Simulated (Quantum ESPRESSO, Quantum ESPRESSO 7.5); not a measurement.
## 1T-NiSe2, 1 layer: vacuum convergence

Aim: how far one choice must go before the vacuum level and the energy of 1T-NiSe2, 1 layer stand still, and what it costs.

Calculated with Quantum ESPRESSO 7.5; plane-wave DFT, PBE, PseudoDojo norm-conserving pseudopotentials.

**1. Starting point**

The cell holds 3 atoms: 2 Se and 1 Ni. Its edges and angles: a = 3.550 Å, b = 3.550 Å, c = 26.241 Å, α = 90.0°, β = 90.0°, γ = 120.0°. It derives from NiSe2. Vacuum lies along c.

This run has no spin polarisation, although Ni can carry a moment. A spin-polarised state was not tried and may lie lower.

**2. Ground state: 24 Å of vacuum**

The first run is the reference of the series.

c0.in reads:

```
&control
  prefix = 'c0'
  outdir = './out'
  pseudo_dir = './pseudo'
  calculation = 'scf'
  tprnfor = .true.
/
&system
  ibrav = 0
  nat = 3
  ntyp = 2
  ecutwfc = 90
  ecutrho = 360
  occupations = 'smearing'
  smearing = 'fd'
  degauss = 0.004
/
&electrons
  conv_thr = 1e-07
  mixing_beta = 0.4
  electron_maxstep = 120
  mixing_mode = 'local-TF'
/
ATOMIC_SPECIES
  Se  78.9710  Se.dojo-sr-pbe-0.4.1-standard.upf
  Ni  58.6934  Ni.dojo-sr-pbe-0.4.1-standard.upf
CELL_PARAMETERS angstrom
  3.55000000000000 0.00000000000000 0.00000000000000
  -1.77500000000000 3.07439018343476 0.00000000000000
  0.00000000000000 0.00000000000000 26.24148403221318
ATOMIC_POSITIONS crystal
  Se  0.666666666667 0.333333333333 0.457291210561
  Ni  0.000000000000 0.000000000000 0.500000000000
  Se  0.333333333333 0.666666666667 0.542708789439
K_POINTS automatic
  12 12 1 0 0 0
```

Launch:

```console
OMP_NUM_THREADS=1 mpirun -n 4 pw.x -nk 4 -in c0.in > c0.out
```

The log of the run:

```text
Program PWSCF v.7.5 starts
[citation notice left out]

     Parallel version (MPI & OpenMP), running on       4 processor cores
     Number of MPI processes:                 4
     Threads/MPI process:                     1

     MPI processes distributed on     1 nodes
[...]
Current dimensions of program PWSCF are:
     Max number of different atomic species (ntypx) = 10
     Max number of k-points (npk) =  40000
     Max angular momentum in pseudopotentials (lmaxx) =  4
     Message from routine setup:
     using ibrav=0 with symmetry is DISCOURAGED, use correct ibrav instead

     K-points division:     npool     =       4
     Subspace diagonalization in iterative solution of the eigenvalue problem:
     a serial algorithm will be used

     G-vector sticks info
     --------------------
     sticks:   dense  smooth     PW     G-vecs:    dense   smooth      PW
     Sum        1123    1123    313               222917   222917   33735

     Using Slab Decomposition

     bravais-lattice index     =            0
     lattice parameter (alat)  =       6.7085  a.u.
     unit-cell volume          =    1932.7351 (a.u.)^3
     number of atoms/cell      =            3
     number of atomic types    =            2
     number of electrons       =        50.00
     number of Kohn-Sham states=           30
     kinetic-energy cutoff     =      90.0000  Ry
     charge density cutoff     =     360.0000  Ry
     scf convergence threshold =      1.0E-07
     mixing beta               =       0.4000
     number of iterations used =            8  local-TF  mixing
     Exchange-correlation= PBE
                           (   1   4   3   4   0   0   0)

     celldm(1)=   6.708528  celldm(2)=   0.000000  celldm(3)=   0.000000
     celldm(4)=   0.000000  celldm(5)=   0.000000  celldm(6)=   0.000000

     crystal axes: (cart. coord. in units of alat)
               a(1) = (   1.000000   0.000000   0.000000 )
               a(2) = (  -0.500000   0.866025   0.000000 )
               a(3) = (   0.000000   0.000000   7.391967 )

     reciprocal axes: (cart. coord. in units 2 pi/alat)
               b(1) = (  1.000000  0.577350 -0.000000 )
               b(2) = (  0.000000  1.154701  0.000000 )
               b(3) = (  0.000000 -0.000000  0.135282 )

     PseudoPot. # 1 for Se read from file:
     ./pseudo/Se.dojo-sr-pbe-0.4.1-standard.upf
     Pseudo is Norm-conserving + core correction, Zval = 16.0
     Generated using ONCVPSP code by D. R. Hamann
     Using radial grid of 1214 points,  6 beta functions with:
                l(1) =   0
                l(2) =   0
                l(3) =   1
                l(4) =   1
                l(5) =   2
                l(6) =   2

     PseudoPot. # 2 for Ni read from file:
     ./pseudo/Ni.dojo-sr-pbe-0.4.1-standard.upf
     Pseudo is Norm-conserving + core correction, Zval = 18.0
     Generated using ONCVPSP code by D. R. Hamann
     Using radial grid of 1372 points,  6 beta functions with:
                l(1) =   0
                l(2) =   0
                l(3) =   1
                l(4) =   1
                l(5) =   2
                l(6) =   2

     atomic species   valence    mass     pseudopotential
     Se               16.00    78.97100     Se( 1.00)
     Ni               18.00    58.69340     Ni( 1.00)

     12 Sym. Ops., with inversion, found

   Cartesian axes

     site n.     atom                  positions (alat units)
         1        Se     tau(   1) = (   0.5000000   0.2886751   3.3802817  )
         2        Ni     tau(   2) = (   0.0000000   0.0000000   3.6959837  )
         3        Se     tau(   3) = (  -0.0000000   0.5773503   4.0116856  )

     number of k points=    19  Fermi-Dirac smearing, width (Ry)=  0.0040
                       cart. coord. in units 2pi/alat
        k(    1) = (   0.0000000   0.0000000   0.0000000), wk =   0.0138889
        k(    2) = (   0.0000000   0.0962250   0.0000000), wk =   0.0833333
        k(    3) = (   0.0000000   0.1924501   0.0000000), wk =   0.0833333
        k(    4) = (   0.0000000   0.2886751   0.0000000), wk =   0.0833333
        k(    5) = (   0.0000000   0.3849002   0.0000000), wk =   0.0833333
        k(    6) = (   0.0000000   0.4811252   0.0000000), wk =   0.0833333
        k(    7) = (   0.0000000  -0.5773503   0.0000000), wk =   0.0416667
        k(    8) = (   0.0833333   0.1443376   0.0000000), wk =   0.0833333
        k(    9) = (   0.0833333   0.2405626   0.0000000), wk =   0.1666667
        k(   10) = (   0.0833333   0.3367877   0.0000000), wk =   0.1666667
[...]
k(   19) = (   0.3333333   0.5773503   0.0000000), wk =   0.0277778

     Dense  grid:   222917 G-vectors     FFT dimensions: (  45,  45, 300)

     Estimated max dynamical RAM per process >     340.23 MB

     Estimated total dynamical RAM >       1.17 GB

     Initial potential from superposition of free atoms

     starting charge      49.9996, renormalised to      50.0000

     negative rho (up, down):  3.049E-05 0.000E+00
     Starting wfcs are   28 randomized atomic wfcs +    2 random wfcs

     total cpu time spent up to now is        2.4 secs

     per-process dynamical memory:   197.7 Mb

     Self-consistent Calculation

     iteration #  1     ecut=    90.00 Ry     beta= 0.40
     Davidson diagonalization with overlap
     ethr =  1.00E-02,  avg # of iterations =  5.6

     negative rho (up, down):  7.965E-05 0.000E+00

     total cpu time spent up to now is       10.5 secs

     total energy              =    -820.50053514 Ry
     estimated scf accuracy    <       0.62150373 Ry

     iteration #  2     ecut=    90.00 Ry     beta= 0.40
[...]
negative rho (up, down):  2.349E-05 0.000E+00

[...]
total energy              =    -820.56734936 Ry
     estimated scf accuracy    <       0.06508793 Ry

     iteration #  3     ecut=    90.00 Ry     beta= 0.40
[...]
negative rho (up, down):  9.557E-08 0.000E+00

[...]
total energy              =    -820.56244859 Ry
     estimated scf accuracy    <       0.03282127 Ry

     iteration #  4     ecut=    90.00 Ry     beta= 0.40
[...]
total energy              =    -820.56614501 Ry
     estimated scf accuracy    <       0.00373095 Ry

     iteration #  5     ecut=    90.00 Ry     beta= 0.40
[...]
total energy              =    -820.56546990 Ry
     estimated scf accuracy    <       0.00247481 Ry

     iteration #  6     ecut=    90.00 Ry     beta= 0.40
[...]
total energy              =    -820.56552614 Ry
     estimated scf accuracy    <       0.00087881 Ry

     iteration #  7     ecut=    90.00 Ry     beta= 0.40
[...]
total energy              =    -820.56538279 Ry
     estimated scf accuracy    <       0.00088565 Ry

     iteration #  8     ecut=    90.00 Ry     beta= 0.40
[...]
negative rho (up, down):  3.651E-04 0.000E+00

[...]
total energy              =    -820.56536108 Ry
     estimated scf accuracy    <       0.00049218 Ry

     iteration #  9     ecut=    90.00 Ry     beta= 0.40
[...]
negative rho (up, down):  2.803E-03 0.000E+00

[...]
total energy              =    -820.56540881 Ry
     estimated scf accuracy    <       0.00046852 Ry

     iteration # 10     ecut=    90.00 Ry     beta= 0.40
[...]
negative rho (up, down):  2.978E-03 0.000E+00

[...]
total energy              =    -820.56543665 Ry
     estimated scf accuracy    <       0.00010504 Ry

     iteration # 11     ecut=    90.00 Ry     beta= 0.40
[...]
negative rho (up, down):  2.334E-03 0.000E+00

[...]
total energy              =    -820.56543644 Ry
     estimated scf accuracy    <       0.00003871 Ry

     iteration # 12     ecut=    90.00 Ry     beta= 0.40
[...]
negative rho (up, down):  1.101E-03 0.000E+00

[...]
total energy              =    -820.56543359 Ry
     estimated scf accuracy    <       0.00001930 Ry

     iteration # 13     ecut=    90.00 Ry     beta= 0.40
[...]
negative rho (up, down):  3.806E-04 0.000E+00

[...]
total energy              =    -820.56543330 Ry
     estimated scf accuracy    <       0.00000126 Ry

     iteration # 14     ecut=    90.00 Ry     beta= 0.40
[...]
negative rho (up, down):  1.128E-04 0.000E+00

[...]
total energy              =    -820.56543308 Ry
     estimated scf accuracy    <       0.00000034 Ry

     iteration # 15     ecut=    90.00 Ry     beta= 0.40
[...]
End of self-consistent calculation

          k = 0.0000 0.0000 0.0000 ( 27803 PWs)   bands (ev):

  -105.8215 -66.2634 -66.2634 -66.0699 -49.8746 -49.8746 -49.8746 -49.8746
   -49.8591 -49.8591 -49.8523 -49.8523 -49.8493 -49.8481 -17.1395 -14.4920
    -6.7964  -6.3895  -6.3895  -4.3215  -4.3215  -3.1665  -2.4238  -1.9553
    -1.9553  -0.2027  -0.2027   2.6083   2.7442   3.2113

          k = 0.0000 0.0962 0.0000 ( 27817 PWs)   bands (ev):

  -105.8215 -66.2635 -66.2634 -66.0699 -49.8747 -49.8746 -49.8745 -49.8744
   -49.8591 -49.8590 -49.8525 -49.8523 -49.8492 -49.8480 -17.0579 -14.4729
    -6.7295  -6.4890  -6.3564  -4.4072  -4.3728  -3.2881  -2.3707  -2.2284
    -2.0983  -0.5228  -0.2033   2.7586   2.9079   3.3299

          k = 0.0000 0.1925 0.0000 ( 27843 PWs)   bands (ev):

  -105.8215 -66.2639 -66.2635 -66.0698 -49.8749 -49.8743 -49.8743 -49.8741
   -49.8591 -49.8588 -49.8531 -49.8522 -49.8490 -49.8478 -16.8195 -14.4265
    -6.7419  -6.5490  -6.2602  -4.7830  -4.5043  -3.6575  -2.8301  -2.4774
    -1.9045  -1.2397  -0.1935   3.0994   3.2168   3.6594

          k = 0.0000 0.2887 0.0000 ( 27856 PWs)   bands (ev):

  -105.8215 -66.2645 -66.2637 -66.0698 -49.8751 -49.8741 -49.8740 -49.8738
   -49.8591 -49.8585 -49.8538 -49.8522 -49.8486 -49.8475 -16.4453 -14.3864
    -7.0940  -6.3881  -6.1124  -5.3962  -4.6605  -3.9094  -3.1990  -2.9789
    -2.0665  -1.4044  -0.1696   3.3049   3.6227   3.9444

          k = 0.0000 0.3849 0.0000 ( 27882 PWs)   bands (ev):

  -105.8215 -66.2651 -66.2638 -66.0697 -49.8753 -49.8739 -49.8736 -49.8734
   -49.8592 -49.8584 -49.8544 -49.8522 -49.8482 -49.8473 -15.9777 -14.4054
    -7.5985  -6.5315  -5.9403  -5.4647  -4.7743  -4.0328  -3.6063  -3.4943
    -2.6702  -1.0215  -0.1439   3.0078   4.0424   4.5041

          k = 0.0000 0.4811 0.0000 ( 27870 PWs)   bands (ev):

  -105.8214 -66.2655 -66.2639 -66.0697 -49.8754 -49.8737 -49.8733 -49.8731
   -49.8592 -49.8584 -49.8547 -49.8522 -49.8479 -49.8472 -15.4970 -14.5316
    -8.1157  -6.6414  -5.7977  -5.3008  -4.7870  -4.0990  -3.9316  -3.8192
    -3.1691  -0.7734  -0.1261   2.7758   4.4491   5.0141

[...]
the Fermi energy is    -1.5696 ev

!    total energy              =    -820.56543291 Ry
     estimated scf accuracy    <       0.00000004 Ry
     smearing contrib. (-TS)   =      -0.00019358 Ry
     internal energy E=F+TS    =    -820.56523933 Ry

     The total energy is F=E-TS. E is the sum of the following terms:
     one-electron contribution =   -5471.71372833 Ry
     hartree contribution      =    2727.58989420 Ry
     xc contribution           =    -139.73860609 Ry
     ewald contribution        =    2063.29720089 Ry

     convergence has been achieved in  15 iterations

     Forces acting on atoms (cartesian axes, Ry/au):

     atom    1 type  1   force =     0.00000000   -0.00000000   -0.05011032
     atom    2 type  2   force =     0.00000000    0.00000000    0.00000000
     atom    3 type  1   force =     0.00000000    0.00000000    0.05011032

     Total force =     0.070867     Total SCF correction =     0.000468

[...]
=------------------------------------------------------------------------------=
   JOB DONE.
=------------------------------------------------------------------------------=
```

Run time: 1.9 min. Hardware: 4 MPI ranks of Arm Neoverse V2, shared host; peak memory 1.2 GiB; 7.8 min of CPU time.

Numbers from this step:

| Property | Result |
| --- | --- |
| free energy | -11164.3615 eV |
| energy at zero smearing | -11164.3602 eV |
| Fermi energy | -1.570 eV |
| valence top, on the run's zero | -1.761 eV |
| conduction bottom, on the run's zero | -1.404 eV |
| gap by band count | 0.3570 eV |

The program's own clock; routines nest. Time by routine:

| routine | wall time (s) | calls |
| --- | --- | --- |
| PWSCF | 116 | 1 |
| electrons | 112.8 | 1 |
| c_bands | 77.27 | 15 |
| cegterg | 72.56 | 75 |
| h_psi | 60.63 | 570 |
| fftw | 58.53 | 13776 |
| vloc_psi | 53.58 | 570 |
| mix_rho | 20.45 | 15 |
| ffts | 12.91 | 1661 |
| sum_band | 12.35 | 15 |
| calbec | 3.69 | 590 |
| add_vuspsi | 3.49 | 570 |
| h_psi:calbec | 3.38 | 570 |
| v_of_rho | 2.43 | 16 |

The run needed 15 iterations to bring the estimated error under 1e-07 Ry; the largest force on any atom, held or free, is 1.29 eV/Å.

**3. Potential by pp.x**

plot_num = 11 writes the bare and Hartree potential. It leaves out exchange and correlation, which fade slowly, so it flattens close to the surface.

c0.pot.in reads:

```
&inputpp
  prefix = 'c0'
  outdir = './out'
  filplot = 'c0.pot.dat'
  plot_num = 11
/
```

Launch:

```console
OMP_NUM_THREADS=1 mpirun -n 4 pp.x -in c0.pot.in > c0.pot.out
```

The log of the run:

```text
[banner, memory and clock lines left out]
Program POST-PROC v.7.5 starts

          URL

     ./out/c0.save/

     IMPORTANT: XC functional enforced from input :
     Exchange-correlation= PBE
                           (   1   4   3   4   0   0   0)
     Any further DFT definition will be discarded
     Please, verify this is what you really want

     Calling punch_plot, plot_num =  11
     Writing data to file  c0.pot.dat
     Message from routine chdens:
     namelist plot not found or invalid, exiting
```

Run time: 0.92 s. Hardware: 4 MPI ranks; peak memory 0.09 GiB.

This step gave:

- potential in the middle of the vacuum, over the valence top: 5.057 eV

Electrostatic potential energy of an electron; zero at the highest filled level of the SCF mesh. The potential energy, planar mean by z:

z (Å), potential energy, planar mean (eV) and a bar from the least value:
```
        0        5.1 ##############################
        1        5.1 ##############################
        2        5.1 ##############################
        3        5.1 ##############################
        4        5.1 ##############################
        5        5.1 ##############################
        6        5.1 ##############################
        7        5.1 ##############################
        8        5.1 ##############################
        9        5.0 ##############################
       10        4.9 ##############################
       11        2.5 ##########################
       12      -11.7 ###
       13      -13.9 
       14      -11.0 #####
       15       -0.1 ######################
       16        4.8 ##############################
       17        5.0 ##############################
       18        5.1 ##############################
       19        5.1 ##############################
       20        5.1 ##############################
       21        5.1 ##############################
       22        5.1 ##############################
       23        5.1 ##############################
       24        5.1 ##############################
       25        5.1 ##############################
       26        5.1 ##############################
```

Inside the slab this potential holds the local part of the pseudopotentials, which can be repulsive at the nuclei; only its value in the vacuum has a meaning of its own.

**4. Ground state: 18 Å of vacuum**

c2.in, as its differences from the input of step 2:

```diff
@@ -1,3 +1,3 @@
 &control
-  prefix = 'c0'
+  prefix = 'c2'
   outdir = './out'
@@ -29,7 +29,7 @@
   -1.77500000000000 3.07439018343476 0.00000000000000
-  0.00000000000000 0.00000000000000 26.24148403221318
+  0.00000000000000 0.00000000000000 20.24148403221318
 ATOMIC_POSITIONS crystal
-  Se  0.666666666667 0.333333333333 0.457291210561
+  Se  0.666666666667 0.333333333333 0.444631430466
   Ni  0.000000000000 0.000000000000 0.500000000000
-  Se  0.333333333333 0.666666666667 0.542708789439
+  Se  0.333333333333 0.666666666667 0.555368569534
 K_POINTS automatic
```

Launch:

```console
OMP_NUM_THREADS=1 mpirun -n 4 pw.x -nk 4 -in c2.in > c2.out
```

The log of the run:

```text
[banner, memory and clock lines left out]
Program PWSCF v.7.5 starts
[...]
Message from routine setup:
[...]
number of electrons       =        50.00
     number of Kohn-Sham states=           30
     kinetic-energy cutoff     =      90.0000  Ry
     charge density cutoff     =     360.0000  Ry
[...]
number of k points=    19  Fermi-Dirac smearing, width (Ry)=  0.0040
[...]
Dense  grid:   171945 G-vectors     FFT dimensions: (  45,  45, 240)
[...]
negative rho (up, down):  2.104E-05 0.000E+00
     Starting wfcs are   28 randomized atomic wfcs +    2 random wfcs
[...]
negative rho (up, down):  9.380E-08 0.000E+00
[...]
estimated scf accuracy    <       0.62139799 Ry
[...]
negative rho (up, down):  1.635E-08 0.000E+00
[...]
estimated scf accuracy    <       0.05448508 Ry
[...]
estimated scf accuracy    <       0.03276361 Ry
[...]
estimated scf accuracy    <       0.00353327 Ry
[...]
estimated scf accuracy    <       0.00217405 Ry
[...]
estimated scf accuracy    <       0.00066819 Ry
[...]
estimated scf accuracy    <       0.00043359 Ry
[...]
negative rho (up, down):  2.931E-04 0.000E+00
[...]
estimated scf accuracy    <       0.00021227 Ry
[...]
negative rho (up, down):  1.390E-03 0.000E+00
[...]
estimated scf accuracy    <       0.00010693 Ry
[...]
negative rho (up, down):  8.902E-04 0.000E+00
[...]
estimated scf accuracy    <       0.00003382 Ry
[...]
negative rho (up, down):  2.923E-04 0.000E+00
[...]
estimated scf accuracy    <       0.00000523 Ry
[...]
negative rho (up, down):  5.523E-05 0.000E+00
[...]
estimated scf accuracy    <       0.00000082 Ry
[...]
the Fermi energy is    -0.5929 ev
!    total energy              =    -820.56543366 Ry
     estimated scf accuracy    <       0.00000010 Ry
     smearing contrib. (-TS)   =      -0.00019352 Ry
     internal energy E=F+TS    =    -820.56524014 Ry
[...]
one-electron contribution =   -3979.74280747 Ry
     hartree contribution      =    1983.39969040 Ry
     xc contribution           =    -139.73920657 Ry
     ewald contribution        =    1315.51708351 Ry
     convergence has been achieved in  13 iterations
[...]
Total force =     0.071775     Total SCF correction =     0.002572
[...]
```

Elapsed: 76 s, on 4 MPI ranks; peak memory 0.97 GiB; 5.1 min of CPU time.

Read from the output:

```
Fermi energy                         : -0.5929 eV
valence top, on the run's zero       : -0.7848 eV
conduction bottom, on the run's zero : -0.4278 eV
```

The program's own clock; routines nest. Time by routine:

| routine | wall time (s) | calls |
| --- | --- | --- |
| PWSCF | 75.82 | 1 |
| electrons | 73.33 | 1 |
| c_bands | 51.15 | 13 |
| cegterg | 47.59 | 65 |
| h_psi | 39.95 | 468 |
| fftw | 38.75 | 11812 |
| vloc_psi | 35.33 | 468 |
| mix_rho | 12.02 | 13 |
| sum_band | 8.26 | 13 |
| ffts | 7.33 | 1345 |
| calbec | 2.45 | 488 |
| add_vuspsi | 2.28 | 468 |
| h_psi:calbec | 2.22 | 468 |
| init_run | 1.88 | 1 |

**5. Potential by pp.x**

c2.pot.in reads:

```
&inputpp
  prefix = 'c2'
  outdir = './out'
  filplot = 'c2.pot.dat'
  plot_num = 11
/
```

Launch:

```console
OMP_NUM_THREADS=1 mpirun -n 4 pp.x -in c2.pot.in > c2.pot.out
```

Elapsed: 0.86 s, on 4 MPI ranks; peak memory 0.14 GiB; 3.2 s of CPU time.

Counted from each run's own zero (the valence top), the vacuum level differs from the first run's by +0 meV.

(Continued in part 2 of 2.)

[Logs are printed without paths, hosts, clocks, repeated set-up lines and the standing remarks that a program may print on its own settings, such as how far it seeks lower states.]

[Hosts, paths, dates, database ids (printed as entryN), source tags and the programs' standing remarks are cut or masked in the printed files.]

[Maps of the electrostatic potential energy from the unnamed code leave out the sawtooth potential of an applied field or a dipole correction, so their vacuum need not be flat; planar profiles and work functions include it.]
